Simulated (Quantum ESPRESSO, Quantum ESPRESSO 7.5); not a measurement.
# 1T-CaBr2, 1 layer: cutoff convergence

Wanted: the cheapest sound input for 1T-CaBr2, 1 layer, from a series that sets result against time.

Program: Quantum ESPRESSO 7.5. Level of theory: plane-wave DFT, PBE, SPMS norm-conserving pseudopotentials. Results are calculated unless marked as measured.

## (1) Set-up

The cell holds 3 atoms: 2 Br and 1 Ca. Its edges and angles: a = 4.270 Å, b = 4.270 Å, c = 20.024 Å, α = 90.0°, β = 90.0°, γ = 120.0°. It derives from CaBr2. Vacuum lies along c.

This sheet is a model structure: its symmetry is held, and its stability is not tested here.

## (2) Ground state: ecutwfc 90 Ry, ecutrho 360 Ry

The first run is the reference of the series.

Contents of c0.in:

```
&control
  prefix = 'c0'
  outdir = './out'
  pseudo_dir = './pseudo'
  calculation = 'scf'
  tprnfor = .true.
/
&system
  ibrav = 0
  nat = 3
  ntyp = 2
  ecutwfc = 90
  ecutrho = 360
  occupations = 'smearing'
  smearing = 'fd'
  degauss = 0.004
  assume_isolated = 'esm'
  esm_bc = 'bc1'
/
&electrons
  conv_thr = 1e-07
  mixing_beta = 0.4
  electron_maxstep = 120
  mixing_mode = 'local-TF'
/
ATOMIC_SPECIES
  Br  79.9040  35_Br_7_2.1_2.2_pbe_n_v1.0.upf
  Ca  40.0780  20_Ca_10_2.3_2.7_pbe_n_v1.0.upf
CELL_PARAMETERS angstrom
  4.27000000000000 0.00000000000000 0.00000000000000
  -2.13500000000000 3.69792847415955 0.00000000000000
  0.00000000000000 0.00000000000000 20.02392504316272
ATOMIC_POSITIONS crystal
  Br  0.666666666667 0.333333333333 -0.075507799711
  Ca  0.000000000000 0.000000000000 0.000000000000
  Br  0.333333333333 0.666666666667 0.075507799711
K_POINTS automatic
  6 6 1 0 0 0
```

Command:

```console
> OMP_NUM_THREADS=1 mpirun -n 4 pw.x -nk 2 -in c0.in > c0.out
```

What it wrote:

```text
Program PWSCF v.7.5 starts
[citation notice left out]

     Parallel version (MPI & OpenMP), running on       4 processor cores
     Number of MPI processes:                 4
     Threads/MPI process:                     1

     MPI processes distributed on     1 nodes
[...]
Current dimensions of program PWSCF are:
     Max number of different atomic species (ntypx) = 10
     Max number of k-points (npk) =  40000
     Max angular momentum in pseudopotentials (lmaxx) =  4
     Message from routine setup:
     using ibrav=0 with symmetry is DISCOURAGED, use correct ibrav instead

     K-points division:     npool     =       2
     R & G space division:  proc/nbgrp/npool/nimage =       2
     Subspace diagonalization in iterative solution of the eigenvalue problem:
     a serial algorithm will be used

     Parallelization info
     --------------------
     sticks:   dense  smooth     PW     G-vecs:    dense   smooth      PW
     Min         813     813    219               123145   123145   18013
     Max         814     814    220               123150   123150   18030
     Sum        1627    1627    439               246295   246295   36043

     Using Slab Decomposition

     bravais-lattice index     =            0
     lattice parameter (alat)  =       8.0691  a.u.
     unit-cell volume          =    2133.6943 (a.u.)^3
     number of atoms/cell      =            3
     number of atomic types    =            2
     number of electrons       =        24.00
     number of Kohn-Sham states=           16
     kinetic-energy cutoff     =      90.0000  Ry
     charge density cutoff     =     360.0000  Ry
     scf convergence threshold =      1.0E-07
     mixing beta               =       0.4000
     number of iterations used =            8  local-TF  mixing
     Exchange-correlation= PBE
                           (   1   4   3   4   0   0   0)

     Effective Screening Medium Method
     =================================
     Boundary Conditions: Vacuum-Slab-Vacuum
     total charge in unit cell        =   0.0000
     grid points for fit at edges     =        4

     celldm(1)=   8.069131  celldm(2)=   0.000000  celldm(3)=   0.000000
     celldm(4)=   0.000000  celldm(5)=   0.000000  celldm(6)=   0.000000

     crystal axes: (cart. coord. in units of alat)
               a(1) = (   1.000000   0.000000   0.000000 )
               a(2) = (  -0.500000   0.866025   0.000000 )
               a(3) = (   0.000000   0.000000   4.689444 )

     reciprocal axes: (cart. coord. in units 2 pi/alat)
               b(1) = (  1.000000  0.577350 -0.000000 )
               b(2) = (  0.000000  1.154701  0.000000 )
               b(3) = (  0.000000 -0.000000  0.213245 )

     PseudoPot. # 1 for Br read from file:
     ./pseudo/35_Br_7_2.1_2.2_pbe_n_v1.0.upf
     Pseudo is Norm-conserving + core correction, Zval =  7.0
     Generated using ONCVPSP code by D. R. Hamann
     Using radial grid of 1096 points,  6 beta functions with:
                l(1) =   0
                l(2) =   0
                l(3) =   1
                l(4) =   1
                l(5) =   2
                l(6) =   2

     PseudoPot. # 2 for Ca read from file:
     ./pseudo/20_Ca_10_2.3_2.7_pbe_n_v1.0.upf
     Pseudo is Norm-conserving + core correction, Zval = 10.0
     Generated using ONCVPSP code by D. R. Hamann
     Using radial grid of 1752 points,  6 beta functions with:
                l(1) =   0
                l(2) =   0
                l(3) =   1
                l(4) =   1
                l(5) =   2
                l(6) =   2

     atomic species   valence    mass     pseudopotential
     Br                7.00    79.90400     Br( 1.00)
     Ca               10.00    40.07800     Ca( 1.00)

     12 Sym. Ops., with inversion, found

   Cartesian axes

     site n.     atom                  positions (alat units)
         1        Br     tau(   1) = (   0.5000000   0.2886751  -0.3540896  )
         2        Ca     tau(   2) = (   0.0000000   0.0000000   0.0000000  )
         3        Br     tau(   3) = (  -0.0000000   0.5773503   0.3540896  )

     number of k points=     7  Fermi-Dirac smearing, width (Ry)=  0.0040
                       cart. coord. in units 2pi/alat
        k(    1) = (   0.0000000   0.0000000   0.0000000), wk =   0.0555556
        k(    2) = (   0.0000000   0.1924501   0.0000000), wk =   0.3333333
        k(    3) = (   0.0000000   0.3849002   0.0000000), wk =   0.3333333
        k(    4) = (   0.0000000  -0.5773503   0.0000000), wk =   0.1666667
        k(    5) = (   0.1666667   0.2886751   0.0000000), wk =   0.3333333
        k(    6) = (   0.1666667   0.4811252   0.0000000), wk =   0.6666667
        k(    7) = (   0.3333333   0.5773503   0.0000000), wk =   0.1111111

     Dense  grid:   246295 G-vectors     FFT dimensions: (  50,  50, 240)

     Estimated max dynamical RAM per process >     163.09 MB

     Estimated total dynamical RAM >     592.21 MB

     Initial potential from superposition of free atoms

     starting charge      23.9950, renormalised to      24.0000

     negative rho (up, down):  4.173E-06 0.000E+00
     Starting wfcs are   13 randomized atomic wfcs +    3 random wfcs

     total cpu time spent up to now is        2.0 secs

     per-process dynamical memory:    85.2 Mb

     Self-consistent Calculation

     iteration #  1     ecut=    90.00 Ry     beta= 0.40
     Davidson diagonalization with overlap
     ethr =  1.00E-02,  avg # of iterations = 11.4

     Threshold (ethr) on eigenvalues was too large:
     Diagonalizing with lowered threshold

     Davidson diagonalization with overlap
     ethr =  2.41E-04,  avg # of iterations = 14.7

     total cpu time spent up to now is       11.7 secs

     total energy              =    -140.59505005 Ry
     estimated scf accuracy    <       0.05070148 Ry

     iteration #  2     ecut=    90.00 Ry     beta= 0.40
[...]
total energy              =    -140.58508210 Ry
     estimated scf accuracy    <       0.03103560 Ry

     iteration #  3     ecut=    90.00 Ry     beta= 0.40
[...]
c_bands:  2 eigenvalues not converged
[...]
total energy              =    -140.59753667 Ry
     estimated scf accuracy    <       0.00667174 Ry

     iteration #  4     ecut=    90.00 Ry     beta= 0.40
[...]
c_bands:  2 eigenvalues not converged
     c_bands:  2 eigenvalues not converged
     c_bands:  1 eigenvalues not converged
[...]
total energy              =    -140.59890210 Ry
     estimated scf accuracy    <       0.00503993 Ry

     iteration #  5     ecut=    90.00 Ry     beta= 0.40
[...]
c_bands:  2 eigenvalues not converged
[...]
total energy              =    -140.59905984 Ry
     estimated scf accuracy    <       0.00287807 Ry

     iteration #  6     ecut=    90.00 Ry     beta= 0.40
[...]
c_bands:  1 eigenvalues not converged
     c_bands:  1 eigenvalues not converged
     c_bands:  1 eigenvalues not converged
     c_bands:  1 eigenvalues not converged
[...]
total energy              =    -140.59969698 Ry
     estimated scf accuracy    <       0.00313746 Ry

     iteration #  7     ecut=    90.00 Ry     beta= 0.40
[...]
total energy              =    -140.59865117 Ry
     estimated scf accuracy    <       0.00174000 Ry

     iteration #  8     ecut=    90.00 Ry     beta= 0.40
[...]
c_bands:  2 eigenvalues not converged
     c_bands:  1 eigenvalues not converged
[...]
total energy              =    -140.59951234 Ry
     estimated scf accuracy    <       0.00135507 Ry

     iteration #  9     ecut=    90.00 Ry     beta= 0.40
[...]
negative rho (up, down):  1.734E-03 0.000E+00

[...]
total energy              =    -140.59910044 Ry
     estimated scf accuracy    <       0.00072640 Ry

     iteration # 10     ecut=    90.00 Ry     beta= 0.40
[...]
c_bands:  1 eigenvalues not converged
     c_bands:  1 eigenvalues not converged
     c_bands:  2 eigenvalues not converged
[...]
negative rho (up, down):  1.048E-03 0.000E+00

[...]
total energy              =    -140.59967226 Ry
     estimated scf accuracy    <       0.00056314 Ry

     iteration # 11     ecut=    90.00 Ry     beta= 0.40
[...]
c_bands:  2 eigenvalues not converged
     c_bands:  1 eigenvalues not converged
[...]
negative rho (up, down):  5.808E-04 0.000E+00

[...]
total energy              =    -140.59919376 Ry
     estimated scf accuracy    <       0.00084776 Ry

     iteration # 12     ecut=    90.00 Ry     beta= 0.40
[...]
c_bands:  1 eigenvalues not converged
     c_bands:  2 eigenvalues not converged
[...]
negative rho (up, down):  2.002E-04 0.000E+00

[...]
total energy              =    -140.59912269 Ry
     estimated scf accuracy    <       0.00012329 Ry

     iteration # 13     ecut=    90.00 Ry     beta= 0.40
[...]
negative rho (up, down):  1.151E-04 0.000E+00

[...]
total energy              =    -140.59922212 Ry
     estimated scf accuracy    <       0.00012871 Ry

     iteration # 14     ecut=    90.00 Ry     beta= 0.40
[...]
negative rho (up, down):  4.386E-05 0.000E+00

[...]
total energy              =    -140.59918784 Ry
     estimated scf accuracy    <       0.00004201 Ry

     iteration # 15     ecut=    90.00 Ry     beta= 0.40
[...]
total energy              =    -140.59921459 Ry
     estimated scf accuracy    <       0.00000288 Ry

     iteration # 16     ecut=    90.00 Ry     beta= 0.40
[...]
c_bands:  1 eigenvalues not converged
[...]
negative rho (up, down):  2.433E-06 0.000E+00

[...]
total energy              =    -140.59921485 Ry
     estimated scf accuracy    <       0.00000011 Ry

     iteration # 17     ecut=    90.00 Ry     beta= 0.40
[...]
c_bands:  2 eigenvalues not converged
[...]
negative rho (up, down):  3.483E-06 0.000E+00

[...]
total energy              =    -140.59921558 Ry
     estimated scf accuracy    <       0.00000040 Ry

     iteration # 18     ecut=    90.00 Ry     beta= 0.40
[...]
c_bands:  3 eigenvalues not converged
[...]
negative rho (up, down):  1.036E-05 0.000E+00

[...]
total energy              =    -140.59921641 Ry
     estimated scf accuracy    <       0.00000023 Ry

     iteration # 19     ecut=    90.00 Ry     beta= 0.40
[...]
c_bands:  2 eigenvalues not converged
[...]
negative rho (up, down):  9.463E-06 0.000E+00

[...]
total energy              =    -140.59921474 Ry
     estimated scf accuracy    <       0.00000022 Ry

     iteration # 20     ecut=    90.00 Ry     beta= 0.40
[...]
End of self-consistent calculation

          k = 0.0000 0.0000 0.0000 ( 30715 PWs)   bands (ev):

   -46.3172 -27.3530 -27.2785 -27.2785 -20.3845 -20.0146  -9.2377  -8.3823
    -8.3823  -7.6762  -7.6008  -7.6008  -2.2510  -1.8528  -1.8525  -0.9887

          k = 0.0000 0.1925 0.0000 ( 30743 PWs)   bands (ev):

   -46.3162 -27.3463 -27.3003 -27.2822 -20.3096 -20.0241  -9.1483  -8.6755
    -8.3681  -8.0405  -7.7365  -7.5528  -2.1047  -1.5822  -1.5194  -1.2193

          k = 0.0000 0.3849 0.0000 ( 30793 PWs)   bands (ev):

   -46.3144 -27.3464 -27.3296 -27.2895 -20.1598 -20.0404  -9.2883  -8.9764
    -8.3270  -8.3211  -8.0037  -7.6841  -2.3791  -1.1340  -1.0751  -0.8081

          k = 0.0000-0.5774 0.0000 ( 30782 PWs)   bands (ev):

   -46.3135 -27.3662 -27.3239 -27.2932 -20.0964 -20.0355  -9.5507  -9.0340
    -8.2147  -8.2115  -8.0389  -8.0231  -2.5066  -1.0422  -0.8389  -0.2048

          k = 0.1667 0.2887 0.0000 ( 30774 PWs)   bands (ev):

   -46.3149 -27.3365 -27.3283 -27.2917 -20.1960 -20.0380  -9.1364  -8.8961
    -8.4368  -8.3360  -7.9772  -7.5967  -1.9316  -1.7498  -0.9381  -0.8827

          k = 0.1667 0.4811 0.0000 ( 30749 PWs)   bands (ev):

   -46.3135 -27.3534 -27.3253 -27.3049 -20.0868 -20.0451  -9.3634  -9.0071
    -8.5458  -8.2262  -8.1640  -7.8582  -2.0964  -1.3505  -0.9945  -0.4711

[...]
the Fermi energy is    -5.5607 ev

!    total energy              =    -140.59921538 Ry
     estimated scf accuracy    <       0.00000002 Ry
     smearing contrib. (-TS)   =       0.00000000 Ry
     internal energy E=F+TS    =    -140.59921538 Ry

     The total energy is F=E-TS. E is the sum of the following terms:
     one-electron contribution =     316.97330252 Ry
     hartree contribution      =    -160.22858818 Ry
     xc contribution           =     -35.26953248 Ry
     ewald contribution        =    -262.07439724 Ry

     convergence has been achieved in  20 iterations

     Forces acting on atoms (cartesian axes, Ry/au):

     atom    1 type  1   force =     0.00000000    0.00000000   -0.00854556
     atom    2 type  2   force =     0.00000000    0.00000000    0.00000000
     atom    3 type  1   force =     0.00000000    0.00000000    0.00854556

     Total force =     0.012085     Total SCF correction =     0.000323

[...]
=------------------------------------------------------------------------------=
   JOB DONE.
=------------------------------------------------------------------------------=
[...]
```

Run time: 1.7 min. Hardware: 4 MPI ranks of Intel Xeon Platinum 8488C (Sapphire Rapids), shared host; peak memory 0.71 GiB; 6.9 min of CPU time.

Numbers from this step:

- free energy: -1912.9498 eV
- Fermi energy: -5.561 eV
- valence top, on the run's zero: -7.553 eV
- conduction bottom, on the run's zero: -2.507 eV
- gap by band count: 5.046 eV
- vacuum line at the lower end of the cell, over the valence top: 7.553 eV
- vacuum line at the upper end of the cell, over the valence top: 7.553 eV

Electrostatic potential energy of an electron; zero at the highest filled level of the SCF mesh. The potential energy, planar mean by z:

| z (Å) | potential energy, planar mean (eV) |
| --- | --- |
| -10 | 7.55 |
| -9 | 7.55 |
| -8 | 7.55 |
| -7 | 7.55 |
| -6 | 7.55 |
| -5 | 7.55 |
| -4 | 7.54 |
| -3 | 7.22 |
| -2 | 1.06 |
| -1 | -1.42 |
| 0 | -4.71 |
| 1 | -1.42 |
| 2 | 1.06 |
| 3 | 7.22 |
| 4 | 7.54 |
| 5 | 7.55 |
| 6 | 7.55 |
| 7 | 7.55 |
| 8 | 7.55 |
| 9 | 7.55 |

The program's own clock; routines nest. Time by routine:

| routine | wall time (s) | calls |
| --- | --- | --- |
| PWSCF | 103 | 1 |
| electrons | 100 | 1 |
| c_bands | 63.86 | 21 |
| cegterg | 51.05 | 84 |
| h_psi | 42.79 | 953 |
| vloc_psi | 36.12 | 953 |
| fftw | 34.2 | 11628 |
| mix_rho | 25.58 | 21 |
| ffts | 10.26 | 1990 |
| sum_band | 6.6 | 21 |
| calbec | 4.01 | 969 |
| h_psi:calbec | 3.64 | 953 |
| v_of_rho | 3.1 | 21 |
| add_vuspsi | 2.76 | 953 |

The vacuum levels are read from the outermost 0.7 Å of the cell on either side.

The run needed 20 iterations to bring the estimated error under 1e-07 Ry; the largest force on any atom, held or free, is 0.22 eV/Å.

Inside the slab this potential holds the local part of the pseudopotentials, which can be repulsive at the nuclei; only its value in the vacuum has a meaning of its own.

## (3) Ground state: ecutwfc 75 Ry, ecutrho 300 Ry

c1.in, as its differences from the input of step 2:

```diff
@@ -1,3 +1,3 @@
 &control
-  prefix = 'c0'
+  prefix = 'c1'
   outdir = './out'
@@ -11,4 +11,4 @@
   ntyp = 2
-  ecutwfc = 90
-  ecutrho = 360
+  ecutwfc = 75
+  ecutrho = 300
   occupations = 'smearing'
```

Command:

```console
> OMP_NUM_THREADS=1 mpirun -n 4 pw.x -nk 2 -in c1.in > c1.out
```

What it wrote:

```text
[banner, memory and clock lines left out]
Program PWSCF v.7.5 starts
[...]
Message from routine setup:
[...]
number of electrons       =        24.00
     number of Kohn-Sham states=           16
     kinetic-energy cutoff     =      75.0000  Ry
     charge density cutoff     =     300.0000  Ry
[...]
number of k points=     7  Fermi-Dirac smearing, width (Ry)=  0.0040
[...]
Dense  grid:   187337 G-vectors     FFT dimensions: (  45,  45, 216)
[...]
negative rho (up, down):  7.254E-06 0.000E+00
     Starting wfcs are   13 randomized atomic wfcs +    3 random wfcs
[...]
estimated scf accuracy    <       0.05059779 Ry
[...]
estimated scf accuracy    <       0.03130334 Ry
[...]
estimated scf accuracy    <       0.00627240 Ry
[...]
estimated scf accuracy    <       0.00418419 Ry
[...]
estimated scf accuracy    <       0.00541168 Ry
[...]
estimated scf accuracy    <       0.00258100 Ry
[...]
estimated scf accuracy    <       0.00035806 Ry
[...]
estimated scf accuracy    <       0.00038911 Ry
[...]
negative rho (up, down):  4.413E-04 0.000E+00
[...]
estimated scf accuracy    <       0.00042475 Ry
[...]
negative rho (up, down):  4.264E-05 0.000E+00
[...]
estimated scf accuracy    <       0.00014469 Ry
[...]
negative rho (up, down):  1.471E-05 0.000E+00
[...]
estimated scf accuracy    <       0.00010537 Ry
[...]
negative rho (up, down):  6.451E-04 0.000E+00
[...]
estimated scf accuracy    <       0.00063884 Ry
[...]
negative rho (up, down):  3.108E-04 0.000E+00
[...]
estimated scf accuracy    <       0.00042001 Ry
[...]
negative rho (up, down):  6.939E-05 0.000E+00
[...]
estimated scf accuracy    <       0.00016237 Ry
[...]
negative rho (up, down):  6.789E-06 0.000E+00
[...]
estimated scf accuracy    <       0.00002950 Ry
[...]
negative rho (up, down):  4.343E-08 0.000E+00
[...]
estimated scf accuracy    <       0.00002034 Ry
[...]
negative rho (up, down):  1.396E-05 0.000E+00
[...]
estimated scf accuracy    <       0.00000093 Ry
[...]
negative rho (up, down):  9.008E-06 0.000E+00
[...]
estimated scf accuracy    <       0.00000032 Ry
[...]
negative rho (up, down):  1.862E-06 0.000E+00
[...]
estimated scf accuracy    <       0.00000017 Ry
[...]
the Fermi energy is    -5.5201 ev
!    total energy              =    -140.59918307 Ry
     estimated scf accuracy    <       0.00000001 Ry
     smearing contrib. (-TS)   =       0.00000000 Ry
     internal energy E=F+TS    =    -140.59918307 Ry
[...]
one-electron contribution =     316.97437004 Ry
     hartree contribution      =    -160.22955816 Ry
     xc contribution           =     -35.26959771 Ry
     ewald contribution        =    -262.07439724 Ry
     convergence has been achieved in  20 iterations
[...]
Total force =     0.012157     Total SCF correction =     0.000113
[...]
```

Run time: 81 s. Hardware: 4 MPI ranks; peak memory 0.58 GiB.

Numbers from this step:

```
free energy                                                    : -1912.9493 eV
Fermi energy                                                   : -5.520 eV
valence top, on the run's zero                                 : -7.552 eV
conduction bottom, on the run's zero                           : -2.506 eV
vacuum line at the lower end of the cell, over the valence top : 7.552 eV
vacuum line at the upper end of the cell, over the valence top : 7.552 eV
```

The program's own clock; routines nest. Time by routine:

| routine | wall time (s) | calls |
| --- | --- | --- |
| PWSCF | 80.12 | 1 |
| electrons | 78.52 | 1 |
| c_bands | 50.71 | 21 |
| cegterg | 40.61 | 84 |
| h_psi | 34.32 | 843 |
| vloc_psi | 29.28 | 843 |
| fftw | 28.75 | 11274 |
| mix_rho | 19.05 | 21 |
| ffts | 7.98 | 1968 |
| sum_band | 5.86 | 21 |
| calbec | 2.87 | 859 |
| h_psi:calbec | 2.81 | 843 |
| v_of_rho | 2.15 | 21 |
| add_vuspsi | 2.04 | 843 |

Counted from each run's own zero (the valence top), the vacuum level differs from the first run's by -1 meV.

(Part 1 of 3 ends here.)

[Logs are printed without paths, hosts, clocks, repeated set-up lines and the standing remarks that a program may print on its own settings, such as how far it seeks lower states.]

[Hosts, paths, dates, database ids (printed as entryN), source tags and the programs' standing remarks are cut or masked in the printed files.]

[Maps of the electrostatic potential energy from the unnamed code leave out the sawtooth potential of an applied field or a dipole correction, so their vacuum need not be flat; planar profiles and work functions include it.]
